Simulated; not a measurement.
# Scatterers in a linear Pt chain, part 2 of 7

Wanted: T(E), conductance and thermopower of the chain with each of a few defects.

DFT PBE, plane waves, PAW; relaxation of a chain's period (the session's first sound run).

So far. Step 2 (The relaxed wire): The cell's length comes to 2.352 Å with no moment.

## (3) The perfect wire

This step: DFT PBE, plane waves, PAW; channels and complex bands of a perfect chain.

At the relaxed period the Bloch states of the perfect chain are found at each energy: those that move forward count the open channels, and those that decay describe how a disturbance dies away inside the wire itself. An energy step of 0.035 eV is under the 0.039 eV that the program asks for its thermal average at 300 K.

input.yaml

```yaml
crystal:
  lattice:
    - [7.5, 0.0, 0.0]
    - [0.0, 7.5, 0.0]
    - [0.0, 0.0, 2.3515161838]
  atoms:
    - { symbol: Pt, position: [0.5, 0.5, 0.0] }
kpoints:
  mp_grid: { grid: [1, 1, 35] }
scf:
  occupations: { method: fermi_dirac, width: 0.05 }
hamiltonian:
  xc: pbe
output:
  transmission:
    e_range: [-2, 2]
    de: 0.035
    kmesh: [1, 1]
    reduced_basis: true
    leads: [[0, 0]]
```

Launch:

```
$ dft run input.yaml --threads 4 --pin off --max-ram 8192MiB --backend cpu --events-out ev --progress --plain --runs-dir out
```

Numbers of over 12 decimals in the logs are rounded to 6 here.

The program printed:

```text
[...]
Crystal: 1 atoms, lattice volume = 132.273 Å³
Basis set: ecut = 420 eV, 2583 PW (Γ)
Bands: 13, of which v1, the nominal top of the filled ones, is band 9 counted from 1 (8 counted from 0)
Symmetry: 16 space group operations
[...]
k-points: 18 of 35
[...]
SCF iter   1: F=—  HF=-12520.418131 eV  |F-HF|=—  |Δ(HF+E_count)|=         —  Δρ=6.11e-3  dr2=2.49e-2  ethr=1.77e-3  ⟨swp⟩=5.9  Hψ=1342  notcnv=0
[...]
SCF iter   6: F=-12520.422382 eV  HF=-12520.422382 eV  |F-HF|=4.77e-9  |Δ(HF+E_count)|=   2.02e-7  Δρ=2.83e-6  dr2=1.14e-8  ethr=5.56e-10  ⟨swp⟩=3.6  Hψ=888  notcnv=0
SCF 1 converged in 6 iterations: F = -12520.422382 eV  dr2 = 1.14e-8
[...]
transmission: 3 of 18 steps passed
transmission: 6 of 18 steps passed
[...]
transmission: 18 of 18 steps passed
SCF converged after 6 iterations
Free energy (F): -12520.422382 eV
[...]
Internal energy: -12520.413463 eV  (E = F + TS)
E sigma→0 (E₀):  -12520.417922 eV
Entropy (-TS):   -0.008919 eV (-8.919 meV/atom)
Fermi energy:    -2.840839 eV
[...]
--- Band table (eV; the first three rows and the last of 18) ---
  k-point 0: bands = [... 5 lower, -4.5981, -4.4214, -4.4169, -1.9182, -1.9182, 0.7722, 0.7722, 2.7580]
  k-point 1: bands = [... 5 lower, -4.5822, -4.4132, -4.4087, -2.0100, -2.0100, 0.8471, 0.8471, 2.7793]
  k-point 2: bands = [... 5 lower, -4.5347, -4.3887, -4.3844, -2.2584, -2.2584, 1.0470, 1.0470, 2.8434]
  k-point 17: bands = [... 5 lower, -6.9698, -3.2877, -3.2868, -2.4869, 2.2821, 6.5240, 7.5659, 7.5659]
--- Transmission ---
  basis      : 497 plane waves across, 3 finite elements along
  points     : 1, standing for a mesh of 1 x 1
  filling    : by the input's occupations and mesh, since the crystals that have channels conduct as metals do. If one of these is a semiconductor, that mesh has misplaced its level
  energies   : 115 from -2.000000 to 1.990000 eV about the Fermi level, 0.035000 eV apart; the leads are filled to 0.000000 eV, and channels, transmission and decay are at -0.005000 eV
  crystal 0  : Pt1, at the sites [0, 0], period 2.3515 Å: whole cells are its period
    offset         : up to 0.0000 Å between an atom of the period and one for which it stands
    filled         : 24.9 meV under the level at which it is neutral
    channels       : 4.000000e0 a spin
    conductance    : 5.5098e14 S/m² at 300 K; may be off by some 0.0 % by where its bands' edges are placed, 0.0 % from the distance to neutral
```

The job ended after 3.5 s (4 threads of Intel Xeon 6975P-C (Granite Rapids), shared host; peak memory 0.48 GiB; 11 s of CPU time).

Reading the cycles: dr2 is the Hartree energy of the density residual (eV), the measure of convergence; HF is the Harris–Foulkes estimate of the energy, which meets the free energy F at convergence.

This step gave:

* energy at zero smearing: -12520.4179 eV
* channels at the energy nearest the Fermi level, one spin: 4
* conductance of the lead as this run defines it: 4.000 G₀
* band gap: 0 eV

The open channels of the lead, one spin by energy, zero at the Fermi level:

energy (eV), open channels of the lead, one spin and a bar from the least value:
```
    -2.00       3.00 ############
    -1.90       3.00 ############
    -1.79       3.00 ############
    -1.69       4.00 ##################
    -1.58       5.00 ########################
    -1.48       6.00 ##############################
    -1.37       6.00 ##############################
    -1.23       6.00 ##############################
    -1.12       6.00 ##############################
    -1.02       6.00 ##############################
    -0.92       6.00 ##############################
    -0.81       6.00 ##############################
    -0.70       6.00 ##############################
    -0.60       6.00 ##############################
    -0.49       6.00 ##############################
    -0.39       4.00 ##################
    -0.28       4.00 ##################
    -0.18       4.00 ##################
    -0.07       4.00 ##################
    -0.01       4.00 ##################
     0.07       4.00 ##################
     0.17       4.00 ##################
     0.28       4.00 ##################
     0.38       3.00 ############
     0.48       3.00 ############
     0.59       3.00 ############
     0.69       3.00 ############
     0.80       3.00 ############
     0.91       3.00 ############
     1.01       1.00 
     1.11       1.00 
     1.22       1.00 
     1.36       1.00 
     1.47       1.00 
     1.57       1.00 
     1.68       1.00 
     1.78       1.00 
     1.89       1.00 
     1.99       1.00
```

The slowest values at each energy, most degenerate partners merged, listed up to 1.5 1/Å. Table of Im kz of the slowest decaying states by energy, zero at the Fermi level:

```
energy (eV)  decay 1 (Å⁻¹)  decay 2 (Å⁻¹)  decay 3 (Å⁻¹)  decay 4 (Å⁻¹)
     -2.000          0.297          0.522          0.526           1.42
     -1.790          0.109          0.377          0.381           1.40
     -1.615          0.155          0.166           1.39           1.40
     -1.405           1.37           1.38              -              -
     -1.195           1.35           1.35              -              -
     -0.985           1.33           1.33           1.48              -
     -0.810           1.31           1.32           1.47              -
     -0.600           1.29           1.29           1.45              -
     -0.390          0.173          0.174           1.27           1.27
     -0.215          0.347          0.347           1.25           1.25
     -0.005          0.465          0.465           1.23           1.23
      0.205          0.549          0.549           1.21           1.21
      0.415         0.0992          0.614          0.614           1.18
      0.590          0.204          0.659          0.659           1.16
      0.800          0.279          0.705          0.705           1.14
      1.010         0.0724          0.335          0.745          0.745
      1.185          0.122          0.373          0.773          0.773
      1.395          0.157          0.412          0.804          0.804
      1.605          0.180          0.445          0.831          0.831
      1.815          0.196          0.473          0.856          0.856
```

By hand: the program gives 5.5098 × 10^14 S/m² over the cell's cross-section of 56.25 Å² = 5.625 × 10^-19 m², so one cell conducts 3.099 × 10^-4 S. Divided by G0 = 2e²/h = 7.748 × 10^-5 S this is 4.00 G0, a resistance of 3.23 kΩ.

At the computed energy nearest the Fermi level there are 4 channels a spin, and the thermal average gives 4.00 G₀.

## (4) Relaxing the junction, spin none

This step: DFT PBE, plane waves, PAW; relaxation of a junction in a chain, ends held.

System of this step: linear Pt chain, two Pt replaced by Ga, 3 periods apart. The cell holds 13 atoms: 11 Pt and 2 Ga. Cell: a = 7.500 Å, b = 7.500 Å, c = 30.066 Å, α = 90.0°, β = 90.0°, γ = 90.0°. Regions: held atoms, 8 atoms (8 Pt); free atoms, 5 atoms (3 Pt and 2 Ga). Vacuum lies along a and b. The structure's axis is c.

5 atoms at the defect are free to relax, while 8 stay where the perfect chain has them, so that the ends still repeat as a lead.

input.yaml

```yaml
crystal:
  lattice:
    - [7.5, 0.0, 0.0]
    - [0.0, 7.5, 0.0]
    - [0.0, 0.0, 30.0657103892]
  atoms:
    - { symbol: Pt, position: [0.5, 0.5, 0.0] }
    - { symbol: Pt, position: [0.5, 0.5, 0.07821256] }
    - { symbol: Pt, position: [0.5, 0.5, 0.15642512] }
    - { symbol: Pt, position: [0.5, 0.5, 0.234637681] }
    - { symbol: Pt, position: [0.5, 0.5, 0.312850241] }
    - { symbol: Ga, position: [0.5, 0.5, 0.38687198] }
    - { symbol: Pt, position: [0.5, 0.5, 0.46089372] }
    - { symbol: Pt, position: [0.5, 0.5, 0.53910628] }
    - { symbol: Ga, position: [0.5, 0.5, 0.61312802] }
    - { symbol: Pt, position: [0.5, 0.5, 0.687149759] }
    - { symbol: Pt, position: [0.5, 0.5, 0.765362319] }
    - { symbol: Pt, position: [0.5, 0.5, 0.84357488] }
    - { symbol: Pt, position: [0.5, 0.5, 0.92178744] }
kpoints:
  mp_grid: { grid: [1, 1, 2] }
scf:
  occupations: { method: fermi_dirac, width: 0.05 }
hamiltonian:
  xc: pbe
relax:
  constraints: [{ sites: [0, 1, 2, 3, 9, 10, 11, 12] }]
  f_tol: 0.03
  max_steps: 40
```

The program printed:

```text
Warning: crystal.symmetry: narrowed to the stabiliser of the relax constraints — unitary ops 16 → 8; lowered at sites 4, 9 (the operations that carried what is held of a site onto what its image site leaves free; the constrained walk keeps no symmetry that its constraints do not admit)
[...]
Crystal: 13 atoms, lattice volume = 1691.196 Å³
Basis set: ecut = 420 eV, 33085 PW (Γ), exchange–correlation on 108×108×432 points (8 copies of the dense FFT grid, shifted against one another)
Bands: 135, of which v1, the nominal top of the filled ones, is band 112 counted from 1 (111 counted from 0)
Symmetry: 8 space group operations
k-points: 2
[...]
SCF iter   1: F=—  HF=-145289.851856 eV  |F-HF|=—  |Δ(HF+E_count)|=         —  Δρ=9.43e-3  dr2=6.11e0  ethr=1.77e-3  ⟨swp⟩=6.5  Hψ=1053  notcnv=0  defer=1
[...]
SCF iter  13: F=-145289.701768 eV  HF=-145289.701772 eV  |F-HF|=4.00e-6  |Δ(HF+E_count)|=   8.59e-7  Δρ=1.02e-5  dr2=5.31e-6  ethr=1.00e-8  ⟨swp⟩=3.5  Hψ=663  notcnv=0
SCF 1 converged in 13 iterations: F = -145289.701768 eV  dr2 = 5.31e-6
[...]
relax step   1: F+E_penalty+E_count = -145289.70176787 eV  Δ(F+E_penalty+E_count) = +0.000e0 eV  max|allowed force component| = 1.089e0 eV/Å  Δτ_max = 0.0000 Å  (13 SCF iters, dr2 threshold 2.25e-5 eV, accepted)
[...]
SCF iter   8: F=-145289.730937 eV  HF=-145289.730974 eV  |F-HF|=3.73e-5  |Δ(HF+E_count)|=   2.72e-5  Δρ=2.65e-5  dr2=4.14e-5  ethr=3.31e-8  ⟨swp⟩=2.5  Hψ=845  notcnv=0
SCF 2 converged in 8 iterations: F = -145289.730937 eV  dr2 = 4.14e-5
[...]
relax step   2: F+E_penalty+E_count = -145289.73093707 eV  Δ(F+E_penalty+E_count) = -2.917e-2 eV  max|allowed force component| = 2.665e-1 eV/Å  Δτ_max = 0.0583 Å  (8 SCF iters, dr2 threshold 7.42e-5 eV, accepted)
SCF iter   1: F=—  HF=-145289.736866 eV  |F-HF|=—  |Δ(HF+E_count)|=         —  Δρ=7.84e-4  dr2=1.74e-2  ethr=5.66e-4  ⟨swp⟩=2.5  Hψ=345  notcnv=0  defer=23
[...]
SCF iter   9: F=-145289.735219 eV  HF=-145289.735220 eV  |F-HF|=7.23e-7  |Δ(HF+E_count)|=   1.40e-7  Δρ=4.63e-6  dr2=8.92e-7  ethr=1.98e-9  ⟨swp⟩=3.0  Hψ=645  notcnv=0
SCF 3 converged in 9 iterations: F = -145289.735219 eV  dr2 = 8.92e-7
relax step   3: F+E_penalty+E_count = -145289.73521942 eV  Δ(F+E_penalty+E_count) = -4.282e-3 eV  max|allowed force component| = 8.551e-2 eV/Å  Δτ_max = 0.0245 Å  (9 SCF iters, dr2 threshold 4.44e-6 eV, accepted)
SCF iter   1: F=—  HF=-145289.736538 eV  |F-HF|=—  |Δ(HF+E_count)|=         —  Δρ=1.22e-4  dr2=7.28e-4  ethr=1.43e-6  ⟨swp⟩=2.0  Hψ=483  notcnv=0  defer=23
[...]
SCF iter   8: F=-145289.735409 eV  HF=-145289.735409 eV  |F-HF|=4.11e-8  |Δ(HF+E_count)|=   1.54e-8  Δρ=1.33e-6  dr2=9.11e-8  ethr=4.46e-11  ⟨swp⟩=2.5  Hψ=883  notcnv=0
SCF 4 converged in 8 iterations: F = -145289.735409 eV  dr2 = 9.11e-8
relax step   4: F+E_penalty+E_count = -145289.73540900 eV  Δ(F+E_penalty+E_count) = -1.896e-4 eV  max|allowed force component| = 1.284e-3 eV/Å  Δτ_max = 0.0040 Å  (8 SCF iters, accepted)
SCF converged after 8 iterations
Free energy (F): -145289.735409 eV
[...]
Internal energy: -145289.488412 eV  (E = F + TS)
E sigma→0 (E₀):  -145289.611910 eV
Entropy (-TS):   -0.246997 eV (-19.000 meV/atom)
Fermi energy:    -2.750653 eV
[...]
--- Forces (eV/Å), atoms counted from 1 ---
  atom   1  Pt    -0.00000000     0.00000000    -0.01281083
  atom   2  Pt     0.00000000     0.00000000     0.40202364
  atom   3  Pt     0.00000000     0.00000000    -0.01706867
  atom   4  Pt     0.00000000     0.00000000    -1.96934816
  atom   5  Pt     0.00000000     0.00000000     0.00017595
  atom   6  Ga     0.00000000     0.00000000    -0.00052005
  atom   7  Pt     0.00000000     0.00000000    -0.00109851
  atom   8  Pt    -0.00000000     0.00000000     0.00128444
  atom   9  Ga     0.00000000     0.00000000     0.00008737
  atom  10  Pt     0.00000000     0.00000000     0.75594848
  atom  11  Pt     0.00000000     0.00000000     1.22319231
  atom  12  Pt     0.00000000     0.00000000     0.03288578
  atom  13  Pt    -0.00000000     0.00000000    -0.41478855
  max |Σ_I F_I| component: 3.68e-5 eV/Å
--- Relaxed structure (4 steps of the walk, 4 accepted, 0 SCFs on fresh bases) ---
  F+E_penalty+E_count = -145289.73540900 eV   max|allowed force component| = 1.284e-3 eV/Å
  atoms:
    - { symbol: Pt, position: [0.5, 0.5, 0.0] }
    - { symbol: Pt, position: [0.5, 0.5, 0.07821256] }
    - { symbol: Pt, position: [0.5, 0.5, 0.15642512] }
    - { symbol: Pt, position: [0.5, 0.5, 0.234638] }
    - { symbol: Pt, position: [0.5, 0.5, 0.311460] }
    - { symbol: Ga, position: [0.5, 0.5, 0.386504] }
    - { symbol: Pt, position: [0.5, 0.5, 0.459912] }
    - { symbol: Pt, position: [0.5, 0.5, 0.538860] }
    - { symbol: Ga, position: [0.5, 0.5, 0.612310] }
    - { symbol: Pt, position: [0.5, 0.5, 0.687149759] }
    - { symbol: Pt, position: [0.5, 0.5, 0.765362] }
    - { symbol: Pt, position: [0.5, 0.5, 0.84357488] }
    - { symbol: Pt, position: [0.5, 0.5, 0.921787] }
```

Run time: 14 s. Hardware: 4 threads; peak memory 2.4 GiB; 52 s of CPU time.

Step by step:

```
step  energy less that of the first step (eV)  largest force component (eV/Å)
   1                                   0.0000                          1.0893
   2                                  -0.0292                          0.2665
   3                                  -0.0335                          0.0855
   4                                  -0.0336                          0.0013
```

The atoms that moved most (Å):

```
atom     dx     dy      dz  length
 Pt5  0.000  0.000  -0.042   0.042
 Pt7  0.000  0.000  -0.030   0.030
 Ga9  0.000  0.000  -0.025   0.025
 Ga6  0.000  0.000  -0.011   0.011
 Pt8  0.000  0.000  -0.007   0.007
```

This step gave:

```
energy at zero smearing : -145289.6119 eV
```

The largest force component on a free atom ends at 0.001 eV/Å, under the limit of 0.03. The first Ga ends nearest to Pt at 2.21 Å and Pt at 2.26 Å.

(Part 2 of 7 ends here.)

[Logs are printed without paths, hosts, clocks, repeated set-up lines and the standing remarks that a program may print on its own settings, such as how far it seeks lower states.]

[Hosts, paths, dates, database ids (printed as entryN), source tags and the programs' standing remarks are cut or masked in the printed files.]
